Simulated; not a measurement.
# A defect in a wire: GaP wire along [110], 2 atoms a period, H-terminated, O placed on top of one P

Wanted: the relaxed defect and the transmission past it, beside the channels of the perfect wire.

Main program and level: unnamed code; DFT PBE, plane waves, PAW; relaxation of a wire's period, in the first sound run; inputs show where later runs differ.

### Step 1. Set-up

The cell holds 6 atoms: 4 H, 1 Ga and 1 P. Its edges and angles: a = 9.915 Å, b = 9.380 Å, c = 3.896 Å, α = 90.0°, β = 90.0°, γ = 90.0°. Vacuum lies along a and b. The structure's axis is c.

### Step 2. The relaxed wire

Band widths follow the bond lengths, so the wire is relaxed first. The atoms and the third cell vector are free; the box across stays fixed as vacuum. A Fermi-Dirac smearing is set since the result may be a metal. The pressure printed is a third of the stress's trace over the whole box, vacuum included; only the stress along the axis is relaxed.

input.yaml

```yaml
crystal:
  lattice:
    - [9.915, 0.0, 0.0]
    - [0.0, 9.38, 0.0]
    - [0.0, 0.0, 3.8961583643]
  atoms:
    - { symbol: H, position: [0.342914776, 0.362473348, 0.0] }
    - { symbol: Ga, position: [0.434918147, 0.500006887, 0.0] }
    - { symbol: P, position: [0.57384906, 0.500006887, 0.5] }
    - { symbol: H, position: [0.657117933, 0.375530329, 0.5] }
    - { symbol: H, position: [0.657117933, 0.624483444, 0.5] }
    - { symbol: H, position: [0.342914776, 0.637540426, 0.0] }
kpoints:
  mp_grid: { grid: [1, 1, 21] }
scf:
  occupations: { method: fermi_dirac, width: 0.05 }
hamiltonian:
  xc: pbe
relax:
  cell: { fix: [a, b, alpha, beta, gamma] }
  max_steps: 60
```

Command:

```sh
> dft run input.yaml --threads 4 --pin off --max-ram 16384MiB --backend cpu --events-out ev --progress --plain --runs-dir out
```

Numbers of over 12 decimals in the logs are rounded to 6 here.

What it wrote:

```text
Engine: dft, aarch64-unknown-linux-gnu
Pseudopotentials: kind: paw
Pseudopotential: H, paw, valence charge 1, recommended cutoff 420 eV (normal), H.paw
Pseudopotential: Ga, paw, valence charge 13, recommended cutoff 420 eV (normal), Ga.paw
Pseudopotential: P, paw, valence charge 5, recommended cutoff 420 eV (normal), P.paw
Functional definition: PBE
  parameter kappa = 0.804
  parameter beta = 0.066725
  exchange = pbe_x(kappa = kappa, mu = beta*pi^2/3)
  correlation = pbe_c(beta = beta)
Crystal: 6 atoms, lattice volume = 362.353 Å³
Basis set: ecut = 420 eV, 7107 PW (Γ), exchange–correlation on 144×128×54 points (8 copies of the dense FFT grid, shifted against one another)
Bands: 17, of which v1, the nominal top of the filled ones, is band 11 counted from 1 (10 counted from 0)
Symmetry: 4 space group operations
Space group: Pmm2 (ITA 25), of the structure as read, at distance tolerance 7.1e-5 Å
k-points: 11 of 21
Non-local potential: H, projectors of the file, l = 0: 2, l = 1: 1
Non-local potential: Ga, projectors of the file, l = 0: 2, l = 1: 2, l = 2: 3, l = 3: 1
Non-local potential: P, projectors of the file, l = 0: 2, l = 1: 2, l = 2: 2
PAW form: soft (Blöchl's): semilocal exchange-correlation on the pseudo side does not see the compensation charge
PAW one-centre angular grid: H, 110 points (default); XC on 64 Gauss nodes
PAW one-centre angular grid: Ga, 590 points (default); XC on 64 Gauss nodes
PAW one-centre angular grid: P, 110 points (default); XC on 64 Gauss nodes
Initial density: superposition of atomic densities (neutral atoms: chi_scale 0, normalization atom), corrected by the library's trained network
Initial wavefunctions: pseudopotential atomic-orbital guess
Functional: x = pbe(κ = 0.804, μ = 0.219515), c = pbe(β = 0.066725)
SCF iter   1: F=—  HF=-4602.024666 eV  |F-HF|=—  |Δ(HF+E_count)|=         —  Δρ=2.18e-3  dr2=6.41e-2  ethr=1.77e-3  ⟨swp⟩=7.4  Hψ=1316  notcnv=0
preconditioner: auto → Resta (q_TF=auto, 1.710 Å⁻¹)  ε∞=1.4  [insulator: Δε(μ)=3.997 eV  Ē_g=13.673 eV  σ=0.050 eV  W_gap=1.00  n_scr=22 (ndim 8)  ℏωp=9.1 eV  f_vac=0.697  D(μ)=0.00/eV (n_scr^D=0)  ε∞_Penn≈1.4  vacuum switching on, ρ_ref=1.4e-2 e/Å³]
SCF iter   2: F=—  HF=-4602.010563 eV  |F-HF|=—  |Δ(HF+E_count)|=   1.41e-2  Δρ=9.12e-4  dr2=4.55e-3  ethr=2.92e-4  ⟨swp⟩=3.8  Hψ=462  notcnv=0  defer=12
SCF iter   3: F=—  HF=-4602.011559 eV  |F-HF|=—  |Δ(HF+E_count)|=   9.97e-4  Δρ=3.64e-4  dr2=7.63e-4  ethr=2.07e-5  ⟨swp⟩=2.0  Hψ=350  notcnv=0  defer=12
SCF iter   4: F=—  HF=-4602.012329 eV  |F-HF|=—  |Δ(HF+E_count)|=   7.69e-4  Δρ=1.89e-4  dr2=1.86e-4  ethr=3.47e-6  ⟨swp⟩=2.0  Hψ=334  notcnv=0  defer=12
SCF iter   5: F=—  HF=-4602.012500 eV  |F-HF|=—  |Δ(HF+E_count)|=   1.71e-4  Δρ=4.02e-5  dr2=7.96e-6  ethr=8.44e-7  ⟨swp⟩=2.0  Hψ=331  notcnv=0  defer=12
SCF iter   6: F=—  HF=-4602.012512 eV  |F-HF|=—  |Δ(HF+E_count)|=   1.27e-5  Δρ=9.37e-6  dr2=3.57e-7  ethr=3.62e-8  ⟨swp⟩=2.0  Hψ=241  notcnv=0  defer=12
SCF iter   7: F=-4602.012513 eV  HF=-4602.012513 eV  |F-HF|=2.62e-8  |Δ(HF+E_count)|=   3.27e-7  Δρ=2.35e-6  dr2=1.54e-8  ethr=4.55e-10  ⟨swp⟩=5.0  Hψ=643  notcnv=0
SCF 1 converged in 7 iterations: F = -4602.012513 eV  dr2 = 1.54e-8
  greatest PAW one-centre occupation: 0.994 electrons in one spin orbital (limit 2), on the Ga atom at site 1 (counted from 0), in its partial waves of l = 2
relax step   1: F+E_penalty+E_count = -4602.01251263 eV  Δ(F+E_penalty+E_count) = +0.000e0 eV  max|allowed force component| = 7.900e-1 eV/Å  Δτ_max = 0.0000 Å  P = -0.145 GPa  Ω = 362.353 Å³  fix = [a, b, alpha, beta, gamma]  reactions: a -0.156, b -0.424 GPa  (7 SCF iters, dr2 threshold 1.00e-7 eV, accepted)
Crystal: 6 atoms, lattice volume = 363.922 Å³
Basis set: ecut = 420 eV, 7147 PW (Γ), exchange–correlation on 144×128×54 points (8 copies of the dense FFT grid, shifted against one another)
Initial density: handed on by an earlier stage of this run
Initial wavefunctions: those handed on with the density
iter 1 solved again at ethr=6.55e-4 eV; its pass at ethr=3.10e-3 eV (dr2=1.44e-1 eV) is discarded
SCF iter   1: F=—  HF=-4602.170932 eV  |F-HF|=—  |Δ(HF+E_count)|=         —  Δρ=6.49e-3  dr2=1.47e-1  ethr=6.55e-4  ⟨swp⟩=1.3  Hψ=1323  notcnv=0
preconditioner: auto → Resta (q_TF=auto, 1.709 Å⁻¹)  ε∞=1.4  [insulator: Δε(μ)=4.142 eV  Ē_g=13.621 eV  σ=0.050 eV  W_gap=1.00  n_scr=22 (ndim 8)  ℏωp=9.1 eV  f_vac=0.701  D(μ)=0.00/eV (n_scr^D=0)  ε∞_Penn≈1.4  vacuum switching on, ρ_ref=1.3e-2 e/Å³]
SCF iter   2: F=—  HF=-4602.136848 eV  |F-HF|=—  |Δ(HF+E_count)|=   3.41e-2  Δρ=3.15e-3  dr2=1.77e-2  ethr=6.55e-4  ⟨swp⟩=3.7  Hψ=369  notcnv=0
SCF iter   3: F=—  HF=-4602.136440 eV  |F-HF|=—  |Δ(HF+E_count)|=   4.08e-4  Δρ=1.05e-3  dr2=2.14e-3  ethr=8.04e-5  ⟨swp⟩=3.4  Hψ=451  notcnv=0  defer=14
SCF iter   4: F=—  HF=-4602.136644 eV  |F-HF|=—  |Δ(HF+E_count)|=   2.04e-4  Δρ=2.49e-4  dr2=1.46e-4  ethr=9.74e-6  ⟨swp⟩=2.0  Hψ=293  notcnv=0  defer=14
SCF iter   5: F=—  HF=-4602.136609 eV  |F-HF|=—  |Δ(HF+E_count)|=   3.46e-5  Δρ=7.81e-5  dr2=1.64e-5  ethr=6.64e-7  ⟨swp⟩=2.0  Hψ=293  notcnv=0  defer=14
SCF iter   6: F=—  HF=-4602.136614 eV  |F-HF|=—  |Δ(HF+E_count)|=   4.57e-6  Δρ=1.50e-5  dr2=7.62e-7  ethr=7.47e-8  ⟨swp⟩=2.2  Hψ=293  notcnv=0  defer=14
SCF iter   7: F=-4602.136614 eV  HF=-4602.136614 eV  |F-HF|=7.05e-9  |Δ(HF+E_count)|=   4.36e-7  Δρ=1.83e-6  dr2=8.32e-9  ethr=2.73e-9  ⟨swp⟩=5.0  Hψ=572  notcnv=0
SCF 2 converged in 7 iterations: F = -4602.136614 eV  dr2 = 8.32e-9
relax step   2: F+E_penalty+E_count = -4602.13661420 eV  Δ(F+E_penalty+E_count) = -1.241e-1 eV  max|allowed force component| = 5.792e-1 eV/Å  Δτ_max = 0.1509 Å  P = -0.128 GPa  Ω = 363.922 Å³  energy of the carried Pulay correction = -2.471e-4 eV  fix = [a, b, alpha, beta, gamma]  reactions: a -0.210, b -0.472 GPa  (7 SCF iters, dr2 threshold 6.00e-7 eV, accepted)
Crystal: 6 atoms, lattice volume = 365.601 Å³
Basis set: ecut = 420 eV, 7171 PW (Γ), exchange–correlation on 144×128×54 points (8 copies of the dense FFT grid, shifted against one another)
iter 1 solved again at ethr=2.83e-5 eV; its pass at ethr=3.10e-3 eV (dr2=6.22e-3 eV) is discarded
SCF iter   1: F=—  HF=-4602.157568 eV  |F-HF|=—  |Δ(HF+E_count)|=         —  Δρ=1.55e-3  dr2=7.12e-3  ethr=2.83e-5  ⟨swp⟩=2.7  Hψ=1271  notcnv=0
preconditioner: auto → Resta (q_TF=auto, 1.708 Å⁻¹)  ε∞=1.4  [insulator: Δε(μ)=4.053 eV  Ē_g=13.761 eV  σ=0.050 eV  W_gap=1.00  n_scr=22 (ndim 8)  ℏωp=9.1 eV  f_vac=0.701  D(μ)=0.00/eV (n_scr^D=0)  ε∞_Penn≈1.4  vacuum switching on, ρ_ref=1.4e-2 e/Å³]
SCF iter   2: F=—  HF=-4602.155939 eV  |F-HF|=—  |Δ(HF+E_count)|=   1.63e-3  Δρ=7.30e-4  dr2=9.49e-4  ethr=2.83e-5  ⟨swp⟩=2.0  Hψ=275  notcnv=0
SCF iter   3: F=—  HF=-4602.155891 eV  |F-HF|=—  |Δ(HF+E_count)|=   4.80e-5  Δρ=1.94e-4  dr2=1.08e-4  ethr=4.32e-6  ⟨swp⟩=2.5  Hψ=311  notcnv=0
SCF iter   4: F=—  HF=-4602.155863 eV  |F-HF|=—  |Δ(HF+E_count)|=   2.79e-5  Δρ=5.65e-5  dr2=6.96e-6  ethr=4.90e-7  ⟨swp⟩=2.0  Hψ=308  notcnv=0
SCF iter   5: F=—  HF=-4602.155863 eV  |F-HF|=—  |Δ(HF+E_count)|=   4.85e-8  Δρ=1.76e-5  dr2=7.03e-7  ethr=3.16e-8  ⟨swp⟩=2.0  Hψ=312  notcnv=0
SCF iter   6: F=-4602.155863 eV  HF=-4602.155863 eV  |F-HF|=1.48e-8  |Δ(HF+E_count)|=   2.93e-7  Δρ=3.24e-6  dr2=3.49e-8  ethr=2.73e-9  ⟨swp⟩=5.0  Hψ=619  notcnv=0
SCF 3 converged in 6 iterations: F = -4602.155863 eV  dr2 = 3.49e-8
relax step   3: F+E_penalty+E_count = -4602.15586317 eV  Δ(F+E_penalty+E_count) = -1.925e-2 eV  max|allowed force component| = 8.604e-2 eV/Å  Δτ_max = 0.0390 Å  P = +0.054 GPa  Ω = 365.601 Å³  energy of the carried Pulay correction = -5.105e-4 eV  fix = [a, b, alpha, beta, gamma]  reactions: a +0.003, b -0.002 GPa  (6 SCF iters, dr2 threshold 6.00e-7 eV, accepted)
[...]
relax step   4: F+E_penalty+E_count = -4602.15694887 eV  Δ(F+E_penalty+E_count) = -1.086e-3 eV  max|allowed force component| = 1.668e-2 eV/Å  Δτ_max = 0.0035 Å  P = +0.033 GPa  Ω = 366.996 Å³  energy of the carried Pulay correction = -7.284e-4 eV  fix = [a, b, alpha, beta, gamma]  reactions: a -0.008, b +0.026 GPa  (4 SCF iters, dr2 threshold 4.63e-7 eV, accepted)
[...]
relax step   5: F+E_penalty+E_count = -4602.15713865 eV  Δ(F+E_penalty+E_count) = -1.898e-4 eV  max|allowed force component| = 7.609e-3 eV/Å  Δτ_max = 0.0065 Å  P = +0.008 GPa  Ω = 368.865 Å³  energy of the carried Pulay correction = -1.019e-3 eV  fix = [a, b, alpha, beta, gamma]  reactions: a -0.004, b +0.020 GPa  (6 SCF iters, dr2 threshold 1.74e-8 eV, accepted)
Initial wavefunctions: pseudopotential atomic-orbital guess (no wavefunctions were taken with the density)
iter 1 solved again at ethr=1.99e-6 eV; its pass at ethr=3.10e-3 eV (dr2=4.37e-4 eV) is discarded
SCF iter   1: F=—  HF=-4602.153386 eV  |F-HF|=—  |Δ(HF+E_count)|=         —  Δρ=1.34e-4  dr2=1.70e-6  ethr=1.99e-6  ⟨swp⟩=3.5  Hψ=1836  notcnv=0
eigensolver tolerance schedule: the retry pair's looser diagonalisation over-reported the residual by 256.32 of it (diagonalisation noise at 0.20 of the residual, at the tolerance the schedule requests for it); recorded, not acted on — ethr = c·dr2/N_el stays at c = 1.0e-1
preconditioner: auto → Resta (q_TF=auto, 1.705 Å⁻¹)  ε∞=1.4  [insulator: Δε(μ)=4.007 eV  Ē_g=13.711 eV  σ=0.050 eV  W_gap=1.00  n_scr=22 (ndim 8)  ℏωp=9.1 eV  f_vac=0.702  D(μ)=0.00/eV (n_scr^D=0)  ε∞_Penn≈1.4  vacuum switching on, ρ_ref=1.4e-2 e/Å³]
SCF iter   2: F=—  HF=-4602.156682 eV  |F-HF|=—  |Δ(HF+E_count)|=   3.30e-3  Δρ=6.74e-5  dr2=4.77e-7  ethr=7.72e-9  ⟨swp⟩=2.9  Hψ=381  notcnv=0
SCF iter   3: F=—  HF=-4602.158309 eV  |F-HF|=—  |Δ(HF+E_count)|=   1.63e-3  Δρ=7.43e-6  dr2=1.72e-7  ethr=2.17e-9  ⟨swp⟩=2.8  Hψ=378  notcnv=0
SCF iter   4: F=—  HF=-4602.158332 eV  |F-HF|=—  |Δ(HF+E_count)|=   2.24e-5  Δρ=2.06e-6  dr2=2.42e-8  ethr=7.83e-10  ⟨swp⟩=2.0  Hψ=308  notcnv=0
SCF iter   5: F=—  HF=-4602.158333 eV  |F-HF|=—  |Δ(HF+E_count)|=   1.72e-6  Δρ=9.80e-7  dr2=1.35e-9  ethr=1.10e-10  ⟨swp⟩=2.0  Hψ=242  notcnv=0
SCF iter   6: F=—  HF=-4602.158334 eV  |F-HF|=—  |Δ(HF+E_count)|=   9.35e-7  Δρ=1.87e-7  dr2=1.76e-10  ethr=6.13e-12  ⟨swp⟩=2.7  Hψ=316  notcnv=0
SCF iter   7: F=-4602.158334 eV  HF=-4602.158334 eV  |F-HF|=2.01e-10  |Δ(HF+E_count)|=   4.49e-9  Δρ=5.26e-8  dr2=1.12e-11  ethr=1.00e-12  ⟨swp⟩=5.5  Hψ=632  notcnv=0
SCF 6 converged in 7 iterations: F = -4602.158334 eV  dr2 = 1.12e-11
relax step   6: F+E_penalty+E_count = -4602.15833420 eV  Δ(F+E_penalty+E_count) = -1.196e-3 eV  max|allowed force component| = 7.430e-3 eV/Å  Δτ_max = 0.0000 Å  P = +0.011 GPa  Ω = 368.865 Å³  fix = [a, b, alpha, beta, gamma]  reactions: a -0.002, b +0.020 GPa  stress off target by 1.58e-2 GPa on what of the cell is left free  SCF on the basis re-selected at this cell (its energy is not comparable with the rows above)  (7 SCF iters)
basis re-selected at this cell: Δ(F+E_penalty+E_count) = -1.196e-3 eV, ΔP = +0.003 GPa vs the last step (what re-selecting the basis moved, of the pressure what is left beyond the Pulay correction that the steps carried, after the strain that the cell walked since its last selection, with what the two solves' SCF thresholds leave and, on support functions, any second-order correction that the steps lacked; it is no m [...]
SCF converged after 7 iterations
Free energy (F): -4602.158334 eV
Harris-Foulkes:  -4602.158334 eV  (|F-HF|=2.01e-10)
Internal energy: -4602.158334 eV  (E = F + TS)
E sigma→0 (E₀):  -4602.158334 eV
Fermi energy:    -2.671062 eV
--- Per-component energies (eV) ---
  E_band       = -274.279747
  E_kinetic    = 237.909444
  E_local      = -4905.157821  (includes V_loc(G=0)·N_el)
  E_nonlocal   = 463.910103
  E_hartree    = 2255.723038
  E_xc         = -165.049412
  E_vxc        = -162.929355  (∫ρ·V_xc dr)
  E_paw        = -2559.241151  (= ΣΔE_a)
  E_vpaw       = -419.453241  (= ΣTr[D̂ρ^β])
  E_aug_tail   = -0.004915  (compensation charges beyond the density's cutoff)
  E_ewald      = 69.752379
  E_smearing   = -0.000000  (= −TS)
  E_closure    = -0.000000  (closes the sum)
  Σ components = -4602.158334   (vs F -4602.158334, Δ=0.00e0)
--- Forces (eV/Å), atoms counted from 1 ---
  atom   1  H     -0.00535594    -0.00248725     0.00000000
  atom   2  Ga     0.00266886    -0.00000000    -0.00000000
  atom   3  P     -0.00681806    -0.00000000     0.00000000
  atom   4  H      0.00742965    -0.00490763    -0.00000000
  atom   5  H      0.00742965     0.00490763    -0.00000000
  atom   6  H     -0.00535594     0.00248725     0.00000000
  max |Σ_I F_I| component: 1.78e-6 eV/Å
--- Stress (GPa, compression-positive) ---
       -0.001944       0.000000      -0.000000
        0.000000       0.020209       0.000000
       -0.000000       0.000000       0.015763
  P = ⅓ Tr σ = 0.0113 GPa (0.113 kbar)
--- Relaxed structure (5 steps of the walk, 5 accepted, 1 SCFs on fresh bases) ---
  F+E_penalty+E_count = -4602.15833420 eV   max|allowed force component| = 7.430e-3 eV/Å   (the final SCF, on the basis selected at the relaxed cell)
  cell:  # Å, volume = 368.8645 Å³
    - [9.915, 0, 0]
    - [0, 9.38, 0]
    - [0, 0, 3.966170]
  atoms:
    - { symbol: H, position: [0.352264, 0.353035, -1.3207143919189912e-18] }
    - { symbol: Ga, position: [0.425829, 0.500000, 1.2839676329333473e-18] }
    - { symbol: P, position: [0.564082, 0.500000, 0.500000] }
    - { symbol: H, position: [0.657197, 0.385147, 0.500000] }
    - { symbol: H, position: [0.657197, 0.614853, 0.500000] }
    - { symbol: H, position: [0.352264, 0.646965, -1.3207143919189848e-18] }
```

Wall time 11 s (4 threads of Arm Neoverse V1, shared host); peak memory 0.56 GiB.

Step by step:

```
step  energy less that of the first step (eV)  largest force component (eV/Å)  pressure (GPa)  volume (Å³)
   1                                   0.0000                          0.7900           -0.15       362.35
   2                                  -0.1241                          0.5792           -0.13       363.92
   3                                  -0.1434                          0.0860            0.05       365.60
   4                                  -0.1444                          0.0167            0.03       367.00
   5                                  -0.1446                          0.0076            0.01       368.86
  6*                                  -0.1458                          0.0074            0.01       368.86
```

Relaxation steps marked * repeat the geometry before them on a plane-wave basis chosen anew for their cell, so energy and pressure can jump there.

The run keeps the 4 symmetry operations that it works with, so distortions that break them were not tested.

```
cell as run  before  after  change
      c (Å)   3.896  3.966  +1.8 %
```

The atoms that moved most (Å, along periodic axes as changes of fractional coordinates times the final cell, across vacuum about the mean position):

```
atom      dx      dy     dz  length
  H1   0.093  -0.088  0.000   0.128
  H6   0.093   0.088  0.000   0.128
  P3  -0.097   0.000  0.000   0.097
  H4   0.001   0.090  0.000   0.090
  H5   0.001  -0.090  0.000   0.090
 Ga2  -0.090   0.000  0.000   0.090
```

The relaxed structure:

```xyz
6
Lattice="9.9150 0.0000 0.0000 0.0000 9.3800 0.0000 0.0000 0.0000 3.9662" Properties=species:S:1:pos:R:3
H     3.4927    3.3115    0.0000
Ga    4.2221    4.6900    0.0000
P     5.5929    4.6900    1.9831
H     6.5161    3.6127    1.9831
H     6.5161    5.7673    1.9831
H     3.4927    6.0685    0.0000
```

Numbers from this step:

```yaml
cell_length_along_the_wire: 3.966 Å
```

The cell's length comes to 3.966 Å with spin left out.

(Part 1 of 4 ends here.)

[Logs are printed without paths, hosts, clocks, repeated set-up lines and the standing remarks that a program may print on its own settings, such as how far it seeks lower states.]

[Hosts, paths, dates, database ids (printed as entryN), source tags and the programs' standing remarks are cut or masked in the printed files.]
